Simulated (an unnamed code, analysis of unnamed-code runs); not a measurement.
Computed results, one entry a study.

**Vibrations at Mg_B in BN (F-43m)**

The cell holds 64 atoms: 31 B, 32 N and 1 Mg. Cell: a = 7.161 Å, b = 7.161 Å, c = 7.161 Å, α = 90.0°, β = 90.0°, γ = 90.0°. It derives from BN (space group F-43m). Nearest the centre at fractional (0.500, 0.500, 0.500): Mg57 at 0.01 Å, N31 at 1.79 Å, N8 at 1.80 Å, N46 at 1.81 Å, N53 at 1.81 Å, B27 at 2.55 Å, B12 at 2.55 Å, B28 at 2.55 Å. The cell carries charge −1.

| Item | Value |
| --- | --- |
| method | plane-wave PAW DFT, LDA; finite-displacement force constants among the atoms nearest to a defect, the others at rest |
| program | unnamed code |
| settings | cutoff 420 eV, 1×1×1 k-mesh, smearing width 0.01 eV, host energy dense -263.234 eV/atom, host miss at planned k 0.0426161 eV/atom, planned k 1x1x1 Gamma-centred, sites displaced 5, cell from the host's, relaxed in a run of its own |
| cost | 1 run, 19 s in all on 4 threads of Arm Neoverse V2, shared host (the runs of this entry) |
| notes | The cell carries charge −1 in a uniform background. One k-point samples the zone, so gaps and level spacings can miss the band edges. The program’s warnings: near symmetry operation missed by atoms and structure snapped to symmetry. Limits: harmonic modes at zero temperature, the far atoms held, one cell of 64 atoms sampled at the zone centre, and LDA’s own bond lengths, which move frequencies by a few per cent. |
| atoms displaced | 5 |
| highest modes | 1010 (3 modes), 944, 922 (2 modes), 919 (3 modes) cm⁻¹ |
| highest mode lies on | 4 N atoms, share 0.79 |

The highest mode among the displaced atoms lies at 1010 cm⁻¹, with a share of 0.79 on 4 N atoms. No mode lies more than 3 % above the host's highest zone-centre mode (1303 cm⁻¹, from a linear-response run of the host's unit cell, which may be at another functional or a lower cutoff, so it is good to some per cent); those near or below it would mix with host modes that the held atoms shut out, so they aren't local modes for certain.

[Hosts, paths, dates, database ids (printed as entryN), source tags and the programs' standing remarks are cut or masked in the printed files.]
